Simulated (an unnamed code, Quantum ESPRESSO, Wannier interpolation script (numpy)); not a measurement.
# Turning the moments of free-standing square Ni monolayer, spacing 2.356 A, part 2 of 2

The moments of free-standing square Ni monolayer, spacing 2.356 A are set along different axes. Does the Hall vector follow them, and does its size change?

unnamed code; PBEsol, plane waves, spinors with spin–orbit coupling; Wannier interpolation.

So far. Step 4 (Sums over the zone): On the meshes from coarse to fine the spin Hall component z:xy at 300 K reads 0.239, 0.237 and 0.238 (hbar/e) e²/h. The last step changes it by under 1 %, so at the Fermi energy the sum has settled for this model. Step 5 (SCF on spinors, the unnamed code): The run ends ferromagnetic, in the typed pattern.

**6. Overlaps and projections**

Level of this step: PBEsol plane-wave DFT on spinors with spin-orbit coupling, norm-conserving fully relativistic potentials; Wannier functions (unnamed code).

The Wannier step is made anew for this run.

Trial orbitals: Ni 4s, Ni 4p and Ni 3d (18 spinor functions). The windows are counted from the Fermi energy of the run before: outer to 38.0 eV above it, frozen to 3.0 eV.

input.yaml

```yaml
crystal:
  lattice:
    - [2.356, 0.0, 0.0]
    - [0.0, 2.356, 0.0]
    - [0.0, 0.0, 14.0]
  atoms:
    - { symbol: Ni, position: [0.0, 0.0, 0.5], spin: 1.0, spin_axis: [1.0, 0.0, 0.0] }
kpoints:
  mp_grid: { grid: [9, 9, 1] }
scf:
  occupations: { method: fermi_dirac, width: 0.05 }
  n_extra_bands: 10
  max_iter: 120
hamiltonian:
  xc: pbesol
  pseudopotentials: { kind: nc_fr }
magnetization:
  noncollinear: true
  spin_orbit: true
basis:
  ecutwfc: 1070.0
checkpoint:
  read: ck
  post_process_only: true
output:
  wannier:
    kmesh: [6, 6, 1]
    projections:
      - { species: Ni, l: s, shell: 4 }
      - { species: Ni, l: p, shell: 4 }
      - { species: Ni, l: d, shell: 3 }
    seedname: w
    disentanglement: { window: [-7.49, 36.16], frozen_window: [-7.49, 1.16] }
```

Run with:

```bash
> dft run input.yaml --threads 2 --pin off --max-ram 6144MiB --backend cpu --events-out ev --progress --plain --runs-dir out
```

Numbers of over 12 decimals in the logs are rounded to 6 here.

The program printed:

```text
[...]
Ni: the file doesn't list 4p, so it is added from the neutral free atom
[...]
Crystal: 1 atoms, lattice volume = 77.710 Å³
Basis set: ecut = 1070 eV, 6147 PW (Γ)
Bands: 28, of which v1, the nominal top of the filled ones, is band 18 counted from 1 (17 counted from 0)
Symmetry: 4 space group operations + 4 with time reversal
[...]
k-points: 25 of 81
[...]
--- Band table (eV; the first three rows and the last of 25) ---
  k-point 0: bands = [... 14 lower, -2.8351, -2.8319, -2.5605, -1.6307, -1.6179, -1.3508, -0.9566, -0.8611, ... 6 higher]
  k-point 1: bands = [... 14 lower, -3.0344, -2.8180, -2.6679, -2.1539, -1.6225, -1.4655, -0.2983, -0.2257, ... 6 higher]
  k-point 2: bands = [... 14 lower, -2.9731, -2.8987, -2.7330, -2.6936, -1.7956, -1.5496, 0.9888, 1.0677, ... 6 higher]
  k-point 24: bands = [... 14 lower, -2.5751, -1.9601, -1.8593, -0.9973, 4.3784, 4.4559, 6.0259, 6.0857, ... 6 higher]
[key lines of the parts left out:]
Magnetization: |M| = 0.9017 μB,  M = (+0.9017, +0.0000, -0.0000) μB
Free energy (F): -4559.415934 eV
Fermi energy:    -1.842281 eV
```

Run time: 2.6 min. Hardware: 2 threads of Arm Neoverse V2, shared host; peak memory 1.2 GiB; 5.2 min of CPU time.

The run warns that some states missed the solver's threshold; the test on the path below shows whether that reached the model.

The run wrote the overlaps, projections and energies for the next step.

**7. Sums over the zone**

The script again builds its own model from the overlaps and sums it.

berry.in

```
seed = w
model = projections
fermi_energy = -1.84228
temperature = 300
threads = 2
electrons = 10
moments = 0.932 0.000 0.000
meshes = 72 72 1  150 150 1  222 222 1
reduce_mesh = true
outer_window = -7.49 34.74
frozen_window = -7.49 1.16
subspace_iterations = 15
spread_steps = 150
start = atomic
l_leaves_out = 2  # p shells of the metals
broadening = 0.1
plane = -0.5 -0.5 -0.0  1 0 0  0 1 0
plane_points = 61
node_window = 0.2
node_mesh = 14
tight_binding_limit = true
bands_file = bands.tsv
path = 0 0 0  0 0.5 0  0.5 0.5 0  0 0 0
check_window = 1.5
```

Run with:

```bash
> python berry.py berry.in
```

The program printed:

```text
Wannier interpolation of Berry-phase quantities

 bands 106, functions 18, k-points 36 (6 6 1), neighbours 6
 states in the outer window: 72 to 96; frozen: 10 to 14
 subspace: Omega_I = 12.2298 A^2 after 15 iterations; least singular value of the projections 8.94e-02; spread descent 46 steps; share on the trial orbitals 0.9563
 total spread 19.1945 A^2
   n      centre (A)                     spread (A^2)
   1    0.0000    0.0000    7.0005     1.5399
   2    0.0000    0.0000    7.0002     1.5399
   3    0.0000    0.0000    6.9994     2.1749
   4    0.0000    0.0000    6.9998     2.1749
   5    0.0000    0.0000    7.0000     1.8264
   6    0.0000    0.0000    7.0000     1.8264
[...]
sums are averaged over 8 operations of the point group (4 with time reversal)
 Fermi level of the model for 10 electrons at 300 K: -1.8702 eV (-28 meV from the typed one)

 bands on the path within 1.5 eV of the Fermi level: miss against the run's own, r.m.s. 20.4 meV, largest 163 meV (616 levels)
 model ready after 3 s

 anomalous Hall conductivity at the Fermi level (S/cm)
   mesh            T = 0: yz          zx          xy    |  T: yz          zx          xy       seconds   points summed
   72   72    1          2.5         0.0         0.0  |         2.3         0.0         0.0       1.4      5184
  150  150    1          2.4         0.0         0.0  |         2.3         0.0         0.0       1.5      6084
  222  222    1          2.4         0.0         0.0  |         2.3         0.0         0.0       3.1     12996
 mesh 72 72 1: spin Hall z:xy x:yz y:zx      90.9       2.2      -0.5; orbital     253.4    -215.0    -268.8; Nernst  -0.002   0.000   0.000
 mesh 150 150 1: spin Hall z:xy x:yz y:zx     103.3       2.2      -1.3; orbital     256.6    -215.0    -269.4; Nernst  -0.002   0.000   0.000
 mesh 222 222 1: spin Hall z:xy x:yz y:zx     102.5       2.2      -1.3; orbital     256.2    -215.0    -269.0; Nernst  -0.002   0.000   0.000
 without the off-diagonal position elements, mesh 150 150 1, at T:         0.0         0.0         0.0
 largest part removed by the averaging on the shifted mesh 72 72 1 (noise of model and mesh): ahc 0, shc 1, ohc 0

 at the Fermi level, T = 300 K: states below 10.000, density of states 2.796 /eV a cell
 anomalous Nernst conductivity yz zx xy (A/(m K)):    -0.002     0.000     0.000
 plasma energies xx yy zz (eV):    3.785    3.778    0.000
 spin moment of the model (muB):    0.932    0.000    0.000
 orbital moment about the atoms (muB):   0.1524   0.0000   0.0000
 spin Hall conductivity ((hbar/e) S/cm); rows current, columns field
   x         0.0        0.0        0.0
             0.0        0.0        2.2
             0.0        0.0        0.0
   y         0.0        0.0       -0.3
             0.0        0.0        0.0
            -1.3        0.0        0.0
   z         0.0      102.5        0.0
            70.0        0.0        0.0
             0.0        0.0        0.0
 orbital (atom-centred) Hall conductivity ((hbar/e) S/cm); rows current, columns field
   x         0.0        0.0        0.0
             0.0        0.0     -215.0
             0.0      309.2        0.0
   y         0.0        0.0      214.9
             0.0        0.0        0.0
          -269.0        0.0        0.0
   z         0.0      256.2        0.0
          -233.7        0.0        0.0
             0.0        0.0        0.0
[...]
curvature map on 61 x 61 points: largest |Omega| x y z (A^2)        0.5        0.6        0.0

 touching points of neighbouring bands within 0.2 eV: 2 found (0 s; the search isn't exhaustive)
    k (fractional)              lower band  E-EF (eV)  Chern number
   0.4506  -0.5000   0.0000        8       0.030 line or unresolved
  -0.5000   0.4507   0.0000        8       0.030 line or unresolved

 done after 11 s
```

Wall time 11 s (2 threads); peak memory 0.23 GiB; 19 s of CPU time.

Counting electrons on the dense mesh moves the Fermi energy by -28 meV from the typed one; the mesh and smearing of the self-consistent run and the miss of the model all enter. All sums of the script use the moved value.

The model follows the run's bands within 1.5 eV of the Fermi energy to 20 meV r.m.s. and 163 meV at worst, inside the 50 and 400 meV that were set as limits.

The magnetic point group allows no Hall current in the plane, so the Hall and Nernst sums vanish at every filling.

**8. The runs together**

| run | Hall conductance, xy (e²/h) | Nernst conductance, xy (nA/K) | miss along the path near the Fermi energy, r.m.s. (eV) | core-minutes |
| --- | --- | --- | --- | --- |
| spin along (0.00, 0.00, 1.00) | 0.444 | -0.337 | 0.0204 | 5.4 |
| spin along (1.00, 0.00, 0.00) | 0 | 0 | 0.0204 | 7.1 |

**9. Summary of results**

| Item | Value |
| --- | --- |
| Hall conductance, xy, spin along (0.00, 0.00, 1.00) | 0.444 e²/h |
| Hall conductance, xy, spin along (1.00, 0.00, 0.00) | 0 e²/h |

In words: The sheet's Hall conductance is 0.444 e²/h with the spin along the normal and 0 e²/h with it in the plane, where the symmetry of this direction forbids it at every filling. In doubt for spin along (0.00, 0.00, 1.00): the spin Hall value (on a common mesh another Wannier model of this state gives 0.0831 against 0.237 for one component). Some of the Wannier steps also ran the program's own minimisation, which adds to their cost and isn't used in the sums. The free energy is lowest for spin along (1.00, 0.00, 0.00), by 0.95 meV a cell; on these meshes that difference is a rough guide at best. Only the intrinsic part is computed; wherever there are carriers, scattering adds side-jump and skew parts of either sign. The typed magnetic state was kept; it was not shown to be the lowest, and a real sample may order otherwise. The atoms were not relaxed.

[Logs and program files are shortened in this print: banners, set-up blocks, solver, clock and traceback lines can be left out without a mark of their own.]

[Logs are printed without paths, hosts, clocks, repeated set-up lines and the standing remarks that a program may print on its own settings, such as how far it seeks lower states.]

[Hosts, paths, dates, database ids (printed as entryN), source tags and the programs' standing remarks are cut or masked in the printed files.]

[Where a cell is said to come from a database of computed structures, the database is the Materials Project.]

[Lattice constants of own cells that a recipe calls measured were typed without a cited source.]

[This study's Quantum ESPRESSO runs used version 7.5.]
